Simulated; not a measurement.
# Simulated STM of Rh(100)-p(2x2)-Gd, top site, part 2 of 3

Wanted: filled- and empty-state images of Rh(100)-p(2x2)-Gd, top site.

Plane-wave DFT, PBE, built-in PAW (the session's first sound run).

So far, work function, upper face (eV): step 2 (relaxing the slab) 2.46.

**3. Images and spectra**

This step: plane-wave DFT, PBE, built-in PAW; Tersoff-Hamann images.

In the Tersoff-Hamann model the current follows the density of the states between the Fermi level and the bias, at the tip's place. That density is a faint tail, so the mesh is dense, empty bands are added and converged tightly, and narrow windows give the spectrum.

File input.yaml:

```yaml
crystal:
  lattice:
    - [5.374011537, 0.0, 0.0]
    - [0.0, 5.374011537, 0.0]
    - [0.0, 0.0, 26.1469371912]
  atoms:
    - { symbol: Rh, position: [0.25, 0.25, 0.3250858767] }
    - { symbol: Rh, position: [0.25, 0.75, 0.3250858767] }
    - { symbol: Rh, position: [0.75, 0.25, 0.3250858767] }
    - { symbol: Rh, position: [0.75, 0.75, 0.3250858767] }
    - { symbol: Rh, position: [0.0, 0.0, 0.3977521315] }
    - { symbol: Rh, position: [0.0, 0.5, 0.3977521315] }
    - { symbol: Rh, position: [0.5, 0.0, 0.3977521315] }
    - { symbol: Rh, position: [0.5, 0.5, 0.3977521315] }
    - { symbol: Rh, position: [0.2549870847, 0.2549870847, 0.4720488624] }
    - { symbol: Rh, position: [0.2549870847, 0.7450129153, 0.4720488624] }
    - { symbol: Rh, position: [0.7450129153, 0.2549870847, 0.4720488624] }
    - { symbol: Rh, position: [0.7450129153, 0.7450129153, 0.4720488624] }
    - { symbol: Rh, position: [0.0, 0.0, 0.5387690956] }
    - { symbol: Rh, position: [0.0, 0.5, 0.5469541768] }
    - { symbol: Rh, position: [0.5, 0.0, 0.5469541768] }
    - { symbol: Rh, position: [0.5, 0.5, 0.5463057511] }
    - { symbol: Gd, position: [0.0, 0.0, 0.6269042054], spin: 7.0 }
magnetization:
  spin_polarized: true
kpoints:
  mp_grid: { grid: [12, 12, 1] }
hamiltonian:
  xc: pbe
scf:
  occupations: { method: fermi_dirac, width: 0.05 }
  convergence: { dr2_threshold: 1.0e-09 }
  n_extra_bands: 33
efield:
  axis: 3
  dipole_correction: true
  ramp_position: 0.97
  ramp_width: 0.06
output:
  band_densities:
    - { e_range: [-0.05, 0] }
    - { e_range: [-0.4, 0] }
    - { e_range: [-1.2, 0] }
    - { e_range: [0, 0.05] }
    - { e_range: [0, 0.4] }
    - { e_range: [0, 1.2] }
    - { e_range: [-2.0, -1.8] }
    - { e_range: [-1.8, -1.6] }
    - { e_range: [-1.6, -1.4] }
    - { e_range: [-1.4, -1.2] }
    - { e_range: [-1.2, -1.0] }
    - { e_range: [-1.0, -0.8] }
    - { e_range: [-0.8, -0.6] }
    - { e_range: [-0.6, -0.4] }
    - { e_range: [-0.4, -0.2] }
    - { e_range: [-0.2, 0.0] }
    - { e_range: [0.0, 0.2] }
    - { e_range: [0.2, 0.4] }
    - { e_range: [0.4, 0.6] }
    - { e_range: [0.6, 0.8] }
    - { e_range: [0.8, 1.0] }
    - { e_range: [1.0, 1.2] }
    - { e_range: [1.2, 1.4] }
    - { e_range: [1.4, 1.6] }
    - { e_range: [1.6, 1.8] }
    - { e_range: [1.8, 2.0] }
  band_residual_tolerance: 0.0001
  dos: { projected: true, e_range: [-5, 4] }
  write_potential: true
  write_density: true
  volumetric_format: npy
```

Started as:

```bash
$ dft run input.yaml --threads 4 --pin off --max-ram 12288MiB --backend cpu --events-out ev --progress --plain --runs-dir out
```

Numbers of over 12 decimals in the logs are rounded to 6 here.

The program printed:

```text
Warning: the band count 178 (scf.n_extra_bands) hosts the net moment |M| = 7.0000 μB (N_el = 290) but caps the reachable moment at 2·n_bands − N_el = 66.0000 μB, below the 179 bands that the automatic rule leaves for it — a moment growing past the seed, or the majority channel's smearing tail, pins there with fewer empty majority states than that count leaves; raise or omit scf.n_extra_bands unless the cap is intended
Gd: projections on atomic orbitals take those of the free atom [Kr 4d10] 4f7 5s2 5p6 5d1 6s2, of charge +0.00 (hamiltonian.pseudopotentials.projection_atoms); the dataset's partial waves leave at most 2.5e-4 of an orbital's norm unspanned inside its sphere
[...]
Crystal: 17 atoms, lattice volume = 755.124 Å³
Basis set: ecut = 420 eV, 14703 PW (Γ)
Bands: 178, of which v1, the nominal top of the filled ones, is band 145 counted from 1 (144 counted from 0)
Symmetry: 8 space group operations
k-points: 28 of 144
[...]
Starting moments: Σ|m| = 7 μB on 1 of 17 sites
[...]
SCF iter   1: F=—  HF=-111780.091350 eV  |F-HF|=—  |Δ(HF+E_count)|=         —  Δρ=2.91e-2 (↑2.83e-2 ↓2.91e-2)  dr2=4.06e1  dr2_m=1.67e-1  M=6.980 μB ∫|m|=7.055 μB  β_m=1.00  ethr=3.10e-3  p=0.000 e·Å  D=5.89e-8 V/Å  ΔV_dip=-0.00 eV  dr2_dipole=1.59e-1  V_vac-E_F(+/−)=5.87/5.87 eV  ⟨swp⟩=7.8  Hψ=41689  notcnv=0  defer=230
[...]
SCF iter  22: F=-111771.409308 eV  HF=-111771.409308 eV  |F-HF|=3.35e-10  |Δ(HF+E_count)|=  1.02e-10  Δρ=1.35e-7 (↑1.16e-7 ↓1.35e-7)  dr2=1.49e-10  dr2_m=7.44e-11  M=6.848 μB ∫|m|=7.475 μB  ethr=1.00e-12  p=0.426 e·Å  D=1.02e-1 V/Å  ΔV_dip=-2.67 eV  dr2_dipole=6.34e-12  V_vac-E_F(+/−)=2.43/5.10 eV  ⟨swp⟩=15.6  Hψ=36851  notcnv=0
SCF 1 converged in 22 iterations: F = -111771.409308 eV  dr2 = 1.49e-10
[...]
NSCF: frozen V_eff on 28 k-points
efield: sawtooth ramp at fractional position 0.9700 (kept from the solve that this one continues, or follows in the run), width 0.0600; the density the first Hamiltonian is built on has a dipole p = 0.426 e·Å; the dipole correction subtracts the counter field D = 1.02e-1 V/Å, which shifts the + side's vacuum level by -2.67 eV against the − side's; the planar-averaged density in the ramp window peaks in size at 9.2e-7 e/Å³
SCF converged after 22 iterations
Magnetization: 6.8480 μB (148.4240 up, 141.5760 down)
Absolute magnetization: 7.4733 μB (∫|ρ↑−ρ↓|, with the PAW one-centre terms)
[...]
Per-site moments (μB) at R_I (Å): [(-0.00338975, 1.108390), (-0.00338975, 1.108390), (-0.00338975, 1.108390), (-0.00338975, 1.108390), (-0.0038379, 1.108390), (0.00702145, 1.108390), (0.00702145, 1.108390), (0.00546947, 1.108390), (-0.025102, 1.075577), (-0.025102, 1.075577), (-0.025102, 1.075577), (-0.025102, 1.075577), (-0.032464, 0.950591), (-0.059466, 1.108412), (-0.059466, 1.108412), (-0.021022, 1.108412), (6.711353, 0.950591)]
Free energy (F): -111771.409308 eV
[...]
Internal energy: -111771.174165 eV  (E = F + TS)
E sigma→0 (E₀):  -111771.291737 eV
Entropy (-TS):   -0.235143 eV (-13.832 meV/atom)
Fermi energy:    4.606271 eV
Dipole field:    D = 0.102169 V/Å  (p = 0.426358 e·Å, saw-weighted, corrected)
Work function:   Φ+ = 2.4318 eV   Φ− = 5.1032 eV
[...]
--- Band table (eV; the first three rows and the last of 56) ---
  k-point 0 ↑: bands = [... 141 lower, 4.4973, 4.4973, 4.5540, 4.5540, 4.7326, 4.8915, 4.9813, 4.9813, ... 29 higher]
  k-point 1 ↑: bands = [... 141 lower, 4.5404, 4.5760, 4.5776, 4.6623, 4.7008, 4.8387, 4.8741, 4.9433, ... 29 higher]
  k-point 2 ↑: bands = [... 141 lower, 4.4895, 4.5699, 4.6546, 4.6556, 4.7391, 4.7773, 4.8054, 4.8843, ... 29 higher]
  k-point 27 ↓: bands = [... 141 lower, 4.1829, 4.1850, 4.1850, 4.2622, 4.3311, 4.3353, 4.3353, 5.0612, ... 29 higher]
--- Band densities, each state counted as filled ---
  window                                       electrons  max residual (eV)  cut levels
  e_range: [-0.05, 0]                0.652778 + 0.652778             2.1e-6           0
  e_range: [-0.4, 0]                 5.923611 + 6.145833             2.5e-6           0
  e_range: [-1.2, 0]               16.819444 + 17.000000             2.5e-6           0
  e_range: [0, 0.05]                 0.916667 + 0.791667             1.9e-6           0
  e_range: [0, 0.4]                  5.250000 + 5.236111             6.0e-6           0
  e_range: [0, 1.2]                13.027778 + 19.243056             2.2e-5           0
  e_range: [-2, -1.8]                2.111111 + 2.187500             1.9e-6           0
  e_range: [-1.8, -1.6]              2.763889 + 2.791667             2.2e-6           0
  e_range: [-1.6, -1.4]              3.701389 + 3.652778             1.9e-6           0
  e_range: [-1.4, -1.2]              2.722222 + 2.569444             2.0e-6           0
  e_range: [-1.2, -1]                2.361111 + 2.444444             2.1e-6           0
  e_range: [-1, -0.8]                3.152778 + 3.083333             1.9e-6           0
  e_range: [-0.8, -0.6]              2.729167 + 2.729167             2.0e-6           0
  e_range: [-0.6, -0.4]              2.652778 + 2.597222             2.0e-6           0
  e_range: [-0.4, -0.2]              2.930556 + 2.972222             2.0e-6           0
  e_range: [-0.2, 0]                 2.993056 + 3.173611             2.5e-6           0
  e_range: [0, 0.2]                  2.562500 + 2.548611             2.9e-6           0
  e_range: [0.2, 0.4]                2.687500 + 2.687500             6.0e-6           0
  e_range: [0.4, 0.6]                3.076389 + 7.222222             4.6e-5           0
  e_range: [0.6, 0.8]                2.513889 + 4.875000             4.0e-5           0
  e_range: [0.8, 1]                  1.194444 + 1.222222             9.4e-6           0
  e_range: [1, 1.2]                  0.993056 + 0.687500             1.4e-5           0
  e_range: [1.2, 1.4]                0.847222 + 0.756944             8.8e-6           0
  e_range: [1.4, 1.6]                0.881944 + 0.777778             4.9e-6           0
  e_range: [1.6, 1.8]                0.652778 + 0.951389             4.5e-6           0
  e_range: [1.8, 2]                  1.576389 + 0.597222             4.5e-6           0
```

Elapsed: 19 min, on 4 threads of Arm Neoverse V1, shared host; peak memory 8 GiB; 76 min of CPU time.

In the SCF lines HF is the Harris–Foulkes energy and dr2 the Hartree energy of the density residual, in eV; the loop may stop once dr2 is under the threshold and the program's other checks hold. Hψ counts applications of the Hamiltonian.

Numbers from this step:

```yaml
energy_at_zero_smearing: -111771.2917 eV
total_moment: 6.848 μB
work_function_upper_face: 2.432 eV
work_function_lower_face: 5.103 eV
dipole_along_the_normal: 0.4264 e·Å
decay_constant_at_minus_0p05_v: 0.7015 Å⁻¹
decay_constant_at_minus_0p4_v: 0.7781 Å⁻¹
decay_constant_at_minus_1p2_v: 0.8359 Å⁻¹
decay_constant_at_plus_0p05_v: 0.7851 Å⁻¹
decay_constant_at_plus_0p4_v: 0.7129 Å⁻¹
decay_constant_at_plus_1p2_v: 0.6013 Å⁻¹
step_between_the_vacuum_levels: -2.671 eV
```

Tip height over the top atom over a1 and a2. Constant current at the density 8.805e-06 e/Å^3, sample bias -0.05 V.

Ten even steps from '0' (3.61 Å) to '9' (4.28 Å):
```
999887655455678899
999876654445667899
888776544344567788
887765433333456778
776654332223345667
666543221112234566
555433210001233455
554432100000123445
444332100000123344
554432100000123445
555433210001233455
666543221112234566
776654332223345667
887765433333456778
888776544344567788
999876654445667899
999887655455678899
999887655455678899
```
Columns: a1 from 0 to 0.944; rows upwards: a2 from 0 to 0.944.

Tip height over the top atom over a1 and a2. Constant current at the density 9.750e-06 e/Å^3, sample bias -0.05 V, tip polarisation 0.4 along the up spin.

Ten even steps from '_' (3.60 Å) to '@' (4.29 Å):
```
@@@@@@%%%%##**++======++**##%%%%@@@@
@@@@@@%%##****++======++****##%%@@@@
%%%%%%####**++====--====++**####%%%%
%%%%####**++==----------==++**####%%
####****++==----::::::----==++****##
******++==--::::......::::--==++****
++++++==----::..______..::----==++++
++======--::..__________..::--======
======----::..__________..::----====
++======--::..__________..::--======
++++++==----::..______..::----==++++
******++==--::::......::::--==++****
####****++==----::::::----==++****##
%%%%####**++==----------==++**####%%
%%%%%%####**++====--====++**####%%%%
@@@@@@%%##****++======++****##%%@@@@
@@@@@@%%%%##**++======++**##%%%%@@@@
@@@@@@%%%%##**++++==++++**##%%%%@@@@
```
Columns: a1 from 0 to 0.944; rows upwards: a2 from 0 to 0.944.

Tip height over the top atom over a1 and a2. Constant current at the density 5.882e-05 e/Å^3, sample bias -0.4 V.

Ten even steps from '0' (3.46 Å) to '9' (4.34 Å):
```
999887655555678899
999877654445677899
988876544444567888
887765443334456778
777655432223455677
666544321112344566
555443210001234455
554432100000123445
554432100000123445
554432100000123445
555443210001234455
666544321112344566
777655432223455677
887765443334456778
988876544444567888
999877654445677899
999887655555678899
999987655555678999
```
Columns: a1 from 0 to 0.944; rows upwards: a2 from 0 to 0.944.

Tip height over the top atom over a1 and a2. Constant current at the density 1.145e-04 e/Å^3, sample bias -1.2 V, tip polarisation 0.4 along the up spin.

Ten even steps from '0' (3.43 Å) to '9' (4.35 Å):
```
999887655555678899
999877654445677899
988876544444567888
887765543334556778
777655432223455677
666554321112345566
555443211011234455
554432110001123445
554432100000123445
554432110001123445
555443211011234455
666554321112345566
777655432223455677
887765543334556778
988876544444567888
999877654445677899
999887655555678899
999987655555678999
```
Columns: a1 from 0 to 0.944; rows upwards: a2 from 0 to 0.944.

Density over a1 and a2. Constant height 4 Å over the top atom, sample bias -1.2 V.

Ten even steps from '0' (0.51 × 1e-4 e/Å³) to '9' (2.08 × 1e-4 e/Å³):
```
998765432223456789
888754322222345788
777654322122345677
665543211111234556
554432111011123445
443321100000112334
332211000000011223
222211000000011222
222110000000001122
222211000000011222
332211000000011223
443321100000112334
554432111011123445
665543211111234556
777654322122345677
888754322222345788
998765432223456789
998765432223456789
```
Columns: a1 from 0 to 0.944; rows upwards: a2 from 0 to 0.944.

Local density of states 4 A over the top atom against energy, zero at the Fermi level; values in e/(Å³ eV):

| energy (eV) | mean over the cell | over Gd (atom 17) |
| --- | --- | --- |
| -1.90 | 1.0e-5 | 3.5e-5 |
| -1.70 | 4.5e-5 | 1.1e-4 |
| -1.50 | 7.1e-5 | 1.7e-4 |
| -1.30 | 6.2e-5 | 1.1e-4 |
| -1.10 | 3.9e-5 | 9.1e-5 |
| -0.90 | 8.9e-5 | 1.9e-4 |
| -0.70 | 4.4e-5 | 7.8e-5 |
| -0.50 | 7.1e-5 | 1.4e-4 |
| -0.30 | 1.4e-4 | 2.8e-4 |
| -0.10 | 1.5e-4 | 2.6e-4 |
| -0.03 | 1.8e-4 | 2.8e-4 |
| 0.03 | 2.0e-4 | 3.9e-4 |
| 0.10 | 2.6e-4 | 4.6e-4 |
| 0.30 | 3.8e-4 | 6.5e-4 |
| 0.50 | 5.4e-4 | 9.1e-4 |
| 0.70 | 0.00163 | 0.00275 |
| 0.90 | 0.00121 | 0.00180 |
| 1.10 | 0.00244 | 0.00352 |
| 1.30 | 0.00290 | 0.00372 |
| 1.50 | 0.00307 | 0.00421 |
| 1.70 | 0.00326 | 0.00504 |
| 1.90 | 0.00427 | 0.00888 |

The spin polarisation of the vacuum states at 4 A by energy, zero at the Fermi level:

| energy (eV) | mean over the cell | over Gd (atom 17) |
| --- | --- | --- |
| -1.90 | 0.314 | 0.333 |
| -1.70 | 0.433 | 0.470 |
| -1.50 | 0.162 | 0.194 |
| -1.30 | 0.0954 | 0.184 |
| -1.10 | 0.0977 | 0.140 |
| -0.90 | 0.104 | 0.119 |
| -0.70 | 0.109 | 0.143 |
| -0.50 | 0.294 | 0.316 |
| -0.30 | 0.192 | 0.225 |
| -0.10 | 0.155 | 0.182 |
| -0.03 | 0.268 | 0.314 |
| 0.03 | 0.402 | 0.407 |
| 0.10 | 0.206 | 0.249 |
| 0.30 | 0.276 | 0.303 |
| 0.50 | 0.276 | 0.282 |
| 0.70 | 0.0232 | -0.0636 |
| 0.90 | 0.101 | 0.106 |
| 1.10 | 0.445 | 0.433 |
| 1.30 | -0.0774 | -0.0913 |
| 1.50 | -0.254 | -0.163 |
| 1.70 | -0.0823 | 0.00826 |
| 1.90 | 0.264 | 0.533 |

States from 0 to 0.4 eV. Table of planar mean of the window's density by height over the top atom:

| height over the top atom (Å) | planar mean of the window's density (e/Å³) |
| --- | --- |
| 1.50 | 0.00238 |
| 1.75 | 0.00200 |
| 2.00 | 0.00161 |
| 2.25 | 0.00125 |
| 2.50 | 9.4e-4 |
| 2.75 | 7.0e-4 |
| 3.00 | 5.1e-4 |
| 3.25 | 3.6e-4 |
| 3.50 | 2.6e-4 |
| 3.75 | 1.8e-4 |
| 4.00 | 1.3e-4 |
| 4.25 | 9.0e-5 |
| 4.50 | 6.2e-5 |
| 4.75 | 4.3e-5 |
| 5.00 | 2.9e-5 |
| 5.25 | 2.0e-5 |
| 5.50 | 1.4e-5 |
| 5.75 | 9.2e-6 |
| 6.00 | 6.2e-6 |
| 6.25 | 4.1e-6 |
| 6.50 | 2.8e-6 |
| 6.75 | 1.9e-6 |
| 7.00 | 1.2e-6 |
| 7.25 | 8.3e-7 |

Projected DOS per atom over height of the atomic layer and energy from the Fermi level. Layers: Rh4 Rh4 Rh4 Rh4 Gd from below.

Ten even steps from '_' (0.2 states/eV) to '@' (13.8 states/eV), each cell a mean:
```
__________
________..
________::
________::
________::
________..
________..
________--
......__@@
....______
....__..__
..____..__
..____..__
..____..__
..____..__
........__
........__
______..__
__________
__________
__....__==
__....__##
```
Columns: height of the atomic layer (Å) from 8.5 to 16.4 (not evenly spaced); rows upwards: energy from the Fermi level (eV) from -4.97 to 3.92.

Site moment by atom:

| atom | site moment (μB) |
| --- | --- |
| Rh1 | 0.00 |
| Rh2 | 0.00 |
| Rh3 | 0.00 |
| Rh4 | 0.00 |
| Rh5 | 0.00 |
| Rh6 | 0.01 |
| Rh7 | 0.01 |
| Rh8 | 0.01 |
| Rh9 | -0.03 |
| Rh10 | -0.03 |
| Rh11 | -0.03 |
| Rh12 | -0.03 |
| Rh13 | -0.03 |
| Rh14 | -0.06 |
| Rh15 | -0.06 |
| Rh16 | -0.02 |
| Gd17 | 6.71 |

Spin density in the ca plane at fractional y = 0.000, with atoms of Rh and Gd within 0.2 Å of it.

Ten even steps from '0' (0 e/Å³) to '9' (13 e/Å³), each cell a mean:
```
00000000000000000000000036400000000000000000
00000000000000000000000001000000000000000000
00000000000000000000000000000000000000000000
00000000000000000000000000000000000000000000
00000000000000000000000000000000000000000000
00000000000000000000000000000000000000000000
00000000000000000000000000000000000000000000
00000000000000000000000000000000000000000000
00000000000000000000000000000000000000000000
00000000000000000000000000000000000000000000
00000000000000000000000000000000000000000000
00000000000000000000000000000000000000000000
00000000000000000000000013200000000000000000
00000000000000000000000049610000000000000000
```
Columns run along c (16.0 Å, from fractional 0.28 to 0.89 of the cell), rows up along a (5.4 Å). Atoms in or near the plane, at fractional coordinates: Rh at (0.40, 0.00), Rh at (0.40, 0.50), Rh at (0.54, 0.00), Rh at (0.55, 0.50), Gd at (0.63, 0.00).

Band density in the ca plane at fractional y = 0.000, with atoms of Rh and Gd within 0.2 Å of it.

Ten steps, logarithmic in the rise over the least value, from '0' (0.000 Å⁻³) to '9' (0.057 Å⁻³), each cell a mean:
```
01111246787520001467543356532110000000000000
11221124555311111343432123211100000000000000
12222112332112221111111111100000000000000000
12222111221112221111122111100000000000000000
11221112443111211344454211100000000000000000
01111135675421101587775311000000000000000000
00000258888630002589975311000000000000000000
00110147777521001589985311000000000000000000
11111124564311111466664311100000000000000000
12221111332112221132333211100000000000000000
12222111221112221111111111100000000000000000
12222113443211211232221112111100000000000000
11111135676421101455532234421110000000000000
00111257898520001357433357632110000000000000
```
Columns run along c (16.0 Å, from fractional 0.28 to 0.89 of the cell), rows up along a (5.4 Å). Atoms in or near the plane, at fractional coordinates: Rh at (0.40, 0.00), Rh at (0.40, 0.50), Rh at (0.54, 0.00), Rh at (0.55, 0.50), Gd at (0.63, 0.00).

Band density in the ca plane at fractional y = 0.000, with atoms of Rh and Gd within 0.2 Å of it.

Ten steps, logarithmic in the rise over the least value, from '0' (0.00 Å⁻³) to '9' (0.49 Å⁻³), each cell a mean:
```
11211257888521001467643356532210000000000000
22221135675321111355533334322110000000000000
23321112343111221222222222211100000000000000
23321112221111221122222222111000000000000000
22221124554211111255554322110000000000000000
12211246787421111578875321110000000000000000
11111258998631002689975321110000000000000000
11111257888521002589975321110000000000000000
12221135675311111466664322110000000000000000
22321112332111221133333222111000000000000000
23321112222111221122222222211100000000000000
22222124554211111234332233221110000000000000
12221246787421111466643345432110000000000000
11111258998630001468444467642211000000000000
```
Columns run along c (16.0 Å, from fractional 0.28 to 0.89 of the cell), rows up along a (5.4 Å). Atoms in or near the plane, at fractional coordinates: Rh at (0.40, 0.00), Rh at (0.40, 0.50), Rh at (0.54, 0.00), Rh at (0.55, 0.50), Gd at (0.63, 0.00).

By hand: a state at energy E under a flat barrier decays with κ = 0.512 √(barrier in eV) Å⁻¹. For the window at +0.05 V the mean barrier is 2.43 − (+0.03) = 2.41 eV, so κ = 0.79 Å⁻¹ for states at the zone centre; the fit gives 0.79 Å⁻¹. The two agree.

Over the biases and setpoints the corrugation runs from 0.67 to 0.98 Å.

(Part 2 of 3 ends here.)

[Logs are printed without paths, hosts, clocks, repeated set-up lines and the standing remarks that a program may print on its own settings, such as how far it seeks lower states.]

[Hosts, paths, dates, database ids (printed as entryN), source tags and the programs' standing remarks are cut or masked in the printed files.]
